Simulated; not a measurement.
# Barriers and T(E) in SiC/AlN/HfN, part 3 of 7

Aim: where the metal's Fermi level sits in the semiconductor's gap in SiC/AlN/HfN, and what the stack passes. The semiconductor is SiC zinc blende(111), undoped, with its far face capped by hydrogen, and the metal is HfN rock salt(111), with AlN wurtzite(0001) between them (whole bilayers). After relaxation the nearest pair at the metal is Hf–Al at 3.00 Å, at a slant. The common net has a side of 3.097 Å, which strains the semiconductor by +0.0 %, the layer between by -1.1 % and the metal by -3.3 %, against typed lattice constants near PBE's. The first steps treat the bulk crystals alone.

PBE DFT, plane waves, PAW files (the session's first sound run).

So far. Step 2 (Layer spacing of the electrode, electrode SiC zinc …): Little changed from the start: no atom moved by 0.005 Å and no cell edge by 0.1 %.

## (4) Relaxing the interfaces

System of this step: SiC/AlN/HfN. The cell holds 20 atoms: 3 C, 3 Si, 6 N, 4 Al, 3 Hf and 1 H. Cell: a = 3.097 Å, b = 3.097 Å, c = 39.516 Å, α = 90.0°, β = 90.0°, γ = 120.0°. Vacuum lies along c.

The bonds at the contact set its dipole, and with it the barrier heights, so the interface is relaxed first in a short slab. The dipole correction removes the field between the unlike outer faces.

File input.yaml:

```yaml
crystal:
  lattice:
    - [3.097, 0.0, 0.0]
    - [-1.5485, 2.6820806755, 0.0]
    - [0.0, 0.0, 39.5157944188]
  atoms:
    - { symbol: C, position: [0.0, 0.0, 0.2024506939] }
    - { symbol: Si, position: [0.33333333, 0.66666667, 0.2184497849] }
    - { symbol: C, position: [0.33333333, 0.66666667, 0.266447058] }
    - { symbol: Si, position: [0.66666667, 0.33333333, 0.282446149] }
    - { symbol: C, position: [0.66666667, 0.33333333, 0.3304434221] }
    - { symbol: Si, position: [0.0, 0.0, 0.3464425131] }
    - { symbol: "N", position: [0.0, 0.0, 0.3937653628] }
    - { symbol: Al, position: [0.33333333, 0.66666667, 0.4088664569] }
    - { symbol: "N", position: [0.33333333, 0.66666667, 0.4577530497] }
    - { symbol: Al, position: [0.0, 0.0, 0.4728541438] }
    - { symbol: "N", position: [0.0, 0.0, 0.5217407366] }
    - { symbol: Al, position: [0.33333333, 0.66666667, 0.5368418307] }
    - { symbol: "N", position: [0.33333333, 0.66666667, 0.5857284235] }
    - { symbol: Al, position: [0.0, 0.0, 0.6008295176] }
    - { symbol: Hf, position: [0.33333333, 0.66666667, 0.6621051616] }
    - { symbol: "N", position: [0.66666667, 0.33333333, 0.6959661977] }
    - { symbol: Hf, position: [0.0, 0.0, 0.7298272338] }
    - { symbol: "N", position: [0.33333333, 0.66666667, 0.76368827] }
    - { symbol: Hf, position: [0.66666667, 0.33333333, 0.7975493061] }
    - { symbol: H, position: [0.0, 0.0, 0.1746137235] }
kpoints:
  mp_grid: { grid: [8, 8, 1] }
scf:
  occupations: { method: fermi_dirac, width: 0.1 }
  max_iter: 150
hamiltonian:
  xc: pbe
efield:
  axis: 3
  dipole_correction: true
relax:
  f_tol: 0.04
  max_steps: 60
output:
  forces: true
```

On the command line:

```sh
$ dft run input.yaml --threads 4 --pin off --max-ram 16384MiB --backend cpu --events-out ev --progress --plain --runs-dir out
```

Numbers of over 12 decimals in the logs are rounded to 6 here.

The log of the run:

```text
[...]
Crystal: 20 atoms, lattice volume = 328.234 Å³
Basis set: ecut = 420 eV, 6397 PW (Γ), exchange–correlation on 48×48×540 points (8 copies of the dense FFT grid, shifted against one another)
Bands: 93, of which v1, the nominal top of the filled ones, is band 73 counted from 1 (72 counted from 0)
Symmetry: 6 space group operations
[...]
k-points: 10 of 64 (time reversal used)
[...]
SCF iter   1: F=—  HF=-54311.724770 eV  |F-HF|=—  |Δ(HF+E_count)|=         —  Δρ=6.92e-3  dr2=8.61e0  ethr=1.77e-3  p=-0.077 e·Å  D=-4.27e-2 V/Å  ΔV_dip=1.69 eV  dr2_dipole=4.90e0  V_vac-E_F(+/−)=5.17/3.51 eV  ⟨swp⟩=7.4  Hψ=4571  notcnv=0  defer=34
efield: sawtooth ramp at fractional position 0.9361 (placed from the atoms, in the widest stretch of the axis that holds none; the zero of the levels goes with the place), width 0.1000; the density the first Hamiltonian is built on has a dipole p = -0.077 e·Å; the dipole correction subtracts the counter field D = -4.27e-2 V/Å, which shifts the + side's vacuum level by +1.69 eV against the − side's; the planar-averaged density in the ramp window peaks in size at 3.5e-4 e/Å³
[...]
SCF iter   2: F=—  HF=-55743.697520 eV  |F-HF|=—  |Δ(HF+E_count)|=    1.43e3  Δρ=1.31e0  dr2=3.78e5  ethr=1.77e-3  p=-1.919 e·Å  D=-1.06e0 V/Å  ΔV_dip=41.81 eV  dr2_dipole=5.30e5  V_vac-E_F(+/−)=24.80/-17.01 eV  ⟨swp⟩=45.6  Hψ=41698  notcnv=4  defer=134  recentre
[...]
SCF iter  14: F=-54311.176728 eV  HF=-54311.176744 eV  |F-HF|=1.66e-5  |Δ(HF+E_count)|=   6.21e-6  Δρ=3.93e-5  dr2=1.59e-5  ethr=2.76e-8  p=-0.106 e·Å  D=-5.85e-2 V/Å  ΔV_dip=2.31 eV  dr2_dipole=5.96e-6  V_vac-E_F(+/−)=4.51/2.20 eV  ⟨swp⟩=5.0  Hψ=3554  notcnv=0
WARN: efield: at this solve's end the planar-averaged density reaches 7.19e-5 e/Å³ inside the ramp window [0.9108, 0.0614] (bound 1e-5 e/Å³); the window's nearer edge stands 4.47 Å from this solve's nearest atom along the axis. Its work functions, free energy, forces, stress, dipole, levels and responses can be off, and this figure does not tell by how much. A short vacuum, a low `basis.ecutwfc` or `basis.ecutrho_ratio` and negative occupations (`scf.occupations.method`) can put density there. See the manual's quickstart, § The vacuum guard
SCF 1 converged in 14 iterations: F = -54311.176728 eV  dr2 = 1.59e-5
[...]
relax step   1: F+E_penalty+E_count = -54311.17672768 eV  Δ(F+E_penalty+E_count) = +0.000e0 eV  max|allowed force component| = 1.144e0 eV/Å  Δτ_max = 0.0000 Å  (14 SCF iters, dr2 threshold 4.00e-5 eV, accepted)
[...]
SCF iter   1: F=—  HF=-54311.349361 eV  |F-HF|=—  |Δ(HF+E_count)|=         —  Δρ=5.56e-3  dr2=3.31e-1  ethr=2.21e-4  p=-0.106 e·Å  D=-5.85e-2 V/Å  ΔV_dip=2.31 eV  dr2_dipole=6.86e-2  V_vac-E_F(+/−)=4.52/2.21 eV  ⟨swp⟩=1.9  Hψ=3181  notcnv=0  defer=52
efield: sawtooth ramp at fractional position 0.9361 (handed on by an earlier solve), width 0.1000; the density the first Hamiltonian is built on has a dipole p = -0.106 e·Å; the dipole correction subtracts the counter field D = -5.85e-2 V/Å, which shifts the + side's vacuum level by +2.31 eV against the − side's; the planar-averaged density in the ramp window peaks in size at 7.5e-5 e/Å³
[...]
SCF iter   2: F=—  HF=-54311.372336 eV  |F-HF|=—  |Δ(HF+E_count)|=   2.30e-2  Δρ=4.17e-3  dr2=2.89e-1  ethr=2.21e-4  p=-0.166 e·Å  D=-9.15e-2 V/Å  ΔV_dip=3.61 eV  dr2_dipole=8.01e-3  V_vac-E_F(+/−)=4.51/0.89 eV  ⟨swp⟩=6.4  Hψ=2724  notcnv=0  defer=60
[...]
SCF iter   6: F=-54311.310243 eV  HF=-54311.310271 eV  |F-HF|=2.85e-5  |Δ(HF+E_count)|=   2.23e-5  Δρ=4.17e-5  dr2=2.77e-5  ethr=5.64e-8  p=-0.115 e·Å  D=-6.35e-2 V/Å  ΔV_dip=2.51 eV  dr2_dipole=1.20e-5  V_vac-E_F(+/−)=4.50/1.99 eV  ⟨swp⟩=5.1  Hψ=3412  notcnv=0
[...]
SCF 2 converged in 6 iterations: F = -54311.310243 eV  dr2 = 2.77e-5
relax step   2: F+E_penalty+E_count = -54311.31024292 eV  Δ(F+E_penalty+E_count) = -1.335e-1 eV  max|allowed force component| = 7.019e-1 eV/Å  Δτ_max = 0.0628 Å  (6 SCF iters, dr2 threshold 8.17e-5 eV, accepted)
SCF iter   1: F=—  HF=-54311.431420 eV  |F-HF|=—  |Δ(HF+E_count)|=         —  Δρ=5.90e-3  dr2=4.57e-1  ethr=2.52e-3  p=-0.115 e·Å  D=-6.35e-2 V/Å  ΔV_dip=2.51 eV  dr2_dipole=7.18e-3  V_vac-E_F(+/−)=4.51/2.00 eV  ⟨swp⟩=5.3  Hψ=1971  notcnv=0  defer=59
[...]
SCF iter   7: F=-54311.368593 eV  HF=-54311.368595 eV  |F-HF|=2.02e-6  |Δ(HF+E_count)|=   5.37e-7  Δρ=1.27e-5  dr2=1.85e-6  ethr=2.12e-8  p=-0.118 e·Å  D=-6.53e-2 V/Å  ΔV_dip=2.58 eV  dr2_dipole=7.51e-7  V_vac-E_F(+/−)=4.49/1.91 eV  ⟨swp⟩=4.5  Hψ=2944  notcnv=0
[...]
SCF 3 converged in 7 iterations: F = -54311.368593 eV  dr2 = 1.85e-6
[...]
relax step   3: F+E_penalty+E_count = -54311.36859293 eV  Δ(F+E_penalty+E_count) = -5.835e-2 eV  max|allowed force component| = 4.701e-1 eV/Å  Δτ_max = 0.0746 Å  (7 SCF iters, dr2 threshold 3.08e-5 eV, accepted)
[...]
relax step   4: F+E_penalty+E_count = -54311.37903506 eV  Δ(F+E_penalty+E_count) = -1.044e-2 eV  max|allowed force component| = 3.178e-1 eV/Å  Δτ_max = 0.0346 Å  (5 SCF iters, dr2 threshold 8.32e-5 eV, accepted)
[...]
relax step   5: F+E_penalty+E_count = -54311.38099525 eV  Δ(F+E_penalty+E_count) = -1.960e-3 eV  max|allowed force component| = 1.264e-1 eV/Å  Δτ_max = 0.0167 Å  (5 SCF iters, dr2 threshold 4.53e-5 eV, accepted)
[...]
relax step   6: F+E_penalty+E_count = -54311.38153569 eV  Δ(F+E_penalty+E_count) = -5.404e-4 eV  max|allowed force component| = 2.016e-2 eV/Å  Δτ_max = 0.0048 Å  (5 SCF iters, dr2 threshold 2.53e-6 eV, accepted)
[...]
SCF iter   4: F=-54311.381536 eV  HF=-54311.381536 eV  |F-HF|=1.86e-8  |Δ(HF+E_count)|=   6.13e-9  Δρ=2.20e-6  dr2=2.51e-8  ethr=6.90e-11  p=-0.116 e·Å  D=-6.42e-2 V/Å  ΔV_dip=2.54 eV  dr2_dipole=8.75e-10  V_vac-E_F(+/−)=4.48/1.95 eV  ⟨swp⟩=5.0  Hψ=3160  notcnv=0
[...]
SCF 7 converged in 4 iterations: F = -54311.381536 eV  dr2 = 2.51e-8
relax step   7: F+E_penalty+E_count = -54311.38153616 eV  Δ(F+E_penalty+E_count) = -4.766e-7 eV  max|allowed force component| = 2.008e-2 eV/Å  Δτ_max = 0.0000 Å  (4 SCF iters, accepted)
NSCF: frozen V_eff on 10 k-points
the band table was solved once a step of the walk had ended and its energy, with any forces and stress, was formed, with the checks that follow a solve (5606 applications of the Hamiltonian). They found nothing against the state; the energy, forces and stress were not computed again (output.eigenvalues in the input reference)
SCF converged after 4 iterations
Free energy (F): -54311.381536 eV
[...]
Internal energy: -54311.264226 eV  (E = F + TS)
E sigma→0 (E₀):  -54311.322881 eV
Entropy (-TS):   -0.117311 eV (-5.866 meV/atom)
Fermi energy:    8.474323 eV
Dipole field:    D = -0.064243 V/Å  (p = -0.116533 e·Å, saw-weighted, corrected)
Work function:   Φ+ = 4.4828 eV   Φ− = 1.9458 eV
Levels:          The Fermi level and band energies are counted from a zero that moves with the ramp; work functions are not
Vacuum region:   at the solve's end the planar-averaged density reaches 8.65e-5 e/Å³ inside the ramp window [0.9108, 0.0614] (bound 1e-5 e/Å³)
[...]
--- Forces (eV/Å), atoms counted from 1 ---
  atom   1  C     -0.00000000     0.00000000     0.00225415
  atom   2  Si     0.00000000    -0.00000000    -0.00194554
  atom   3  C     -0.00000000     0.00000000     0.00417657
  atom   4  Si     0.00000000    -0.00000000    -0.00324974
  atom   5  C     -0.00000000     0.00000000     0.00367651
  atom   6  Si     0.00000000    -0.00000000     0.01047969
  atom   7  N     -0.00000000     0.00000000    -0.00807708
  atom   8  Al     0.00000000    -0.00000000    -0.02007192
  atom   9  N      0.00000000     0.00000000     0.01028820
  atom  10  Al    -0.00000000     0.00000000     0.00944574
  atom  11  N      0.00000000     0.00000000    -0.00626848
  atom  12  Al     0.00000000    -0.00000000     0.00484308
  atom  13  N      0.00000000    -0.00000000    -0.00519520
  atom  14  Al    -0.00000000     0.00000000     0.00381577
  atom  15  Hf    -0.00000000     0.00000000     0.00208532
  atom  16  N      0.00000000    -0.00000000     0.00180732
  atom  17  Hf     0.00000000     0.00000000    -0.00196198
  atom  18  N     -0.00000000     0.00000000    -0.00232855
  atom  19  Hf     0.00000000    -0.00000000    -0.00039173
  atom  20  H      0.00000000    -0.00000000    -0.00322857
  max |Σ_I F_I| component: 1.54e-4 eV/Å
--- Band table (eV; the first three rows and the last of 10) ---
  k-point 0: bands = [... 69 lower, 6.1780, 7.0584, 8.1714, 9.0298, 9.2663, 9.2663, 9.6582, 9.8391, ... 16 higher]
  k-point 1: bands = [... 69 lower, 6.3169, 6.8789, 8.1519, 8.5921, 9.4580, 9.7173, 9.9659, 10.0193, ... 16 higher]
  k-point 2: bands = [... 69 lower, 6.2295, 6.8987, 7.5471, 8.5662, 9.6515, 9.7853, 10.0177, 10.5520, ... 16 higher]
  k-point 9: bands = [... 69 lower, 7.0316, 7.6154, 8.1115, 8.7182, 9.8506, 10.0107, 10.6638, 10.7375, ... 16 higher]
--- Relaxed structure (7 steps of the walk, 7 accepted, 0 SCFs on fresh bases) ---
  F+E_penalty+E_count = -54311.38153616 eV   max|allowed force component| = 2.008e-2 eV/Å
  atoms:
    - { symbol: C, position: [3.751859222441265e-17, -4.2188475233540864e-17, 0.203533] }
    - { symbol: Si, position: [0.333333, 0.666667, 0.218563] }
    - { symbol: C, position: [0.333333, 0.666667, 0.266603] }
    - { symbol: Si, position: [0.666667, 0.333333, 0.282200] }
    - { symbol: C, position: [0.666667, 0.333333, 0.330627] }
    - { symbol: Si, position: [3.648775463587821e-17, -4.2188475233540864e-17, 0.345342] }
    - { symbol: N, position: [3.586254330644808e-17, -4.2188475233540864e-17, 0.391341] }
    - { symbol: Al, position: [0.333333, 0.666667, 0.408269] }
    - { symbol: N, position: [0.333333, 0.666667, 0.455617] }
    - { symbol: Al, position: [3.689056448753095e-17, -4.2188475233540846e-17, 0.472607] }
    - { symbol: N, position: [3.618722222980722e-17, -4.218847523354081e-17, 0.520004] }
    - { symbol: Al, position: [0.333333, 0.666667, 0.536958] }
    - { symbol: N, position: [0.333333, 0.666667, 0.584286] }
    - { symbol: Al, position: [3.74901170228878e-17, -4.218847523354072e-17, 0.601852] }
    - { symbol: Hf, position: [0.333333, 0.666667, 0.662807] }
    - { symbol: N, position: [0.666667, 0.333333, 0.697642] }
    - { symbol: Hf, position: [3.77124702512662e-17, -4.218847523354094e-17, 0.731320] }
    - { symbol: N, position: [0.333333, 0.666667, 0.764450] }
    - { symbol: Hf, position: [0.666667, 0.333333, 0.799242] }
    - { symbol: H, position: [3.7448306750989667e-17, -4.218847523354087e-17, 0.175547] }
```

Wall time 78 s (4 threads of Arm Neoverse V1, shared host); peak memory 1.1 GiB.

Relaxation path:

```
step  energy less that of the first step (eV)  largest force component (eV/Å)
   1                                   0.0000                          1.1436
   2                                  -0.1335                          0.7019
   3                                  -0.1919                          0.4701
   4                                  -0.2023                          0.3178
   5                                  -0.2043                          0.1264
   6                                  -0.2048                          0.0202
   7                                  -0.2048                          0.0201
```

The run keeps the 6 symmetry operations that it works with, so distortions that break them were not tested.

The atoms that moved most (Å):

```
atom     dx     dy      dz  length
  N7  0.000  0.000  -0.096   0.096
  N9  0.000  0.000  -0.084   0.084
 N11  0.000  0.000  -0.069   0.069
Hf19  0.000  0.000   0.067   0.067
 N16  0.000  0.000   0.066   0.066
Hf17  0.000  0.000   0.059   0.059
 N13  0.000  0.000  -0.057   0.057
 Si6  0.000  0.000  -0.043   0.043
```

This step gave:

| Item | Value |
| --- | --- |
| free energy | -54311.3815 eV |
| Fermi energy | 8.474 eV |

The largest force component on a free atom ends at 0.020 eV/Å. At one or more of this run's solves the program warned of density in the dipole ramp over its bound, where dipole, forces and levels can be off.

(Part 3 of 7 ends here.)

[Logs are printed without paths, hosts, clocks, repeated set-up lines and the standing remarks that a program may print on its own settings, such as how far it seeks lower states.]

[Hosts, paths, dates, database ids (printed as entryN), source tags and the programs' standing remarks are cut or masked in the printed files.]
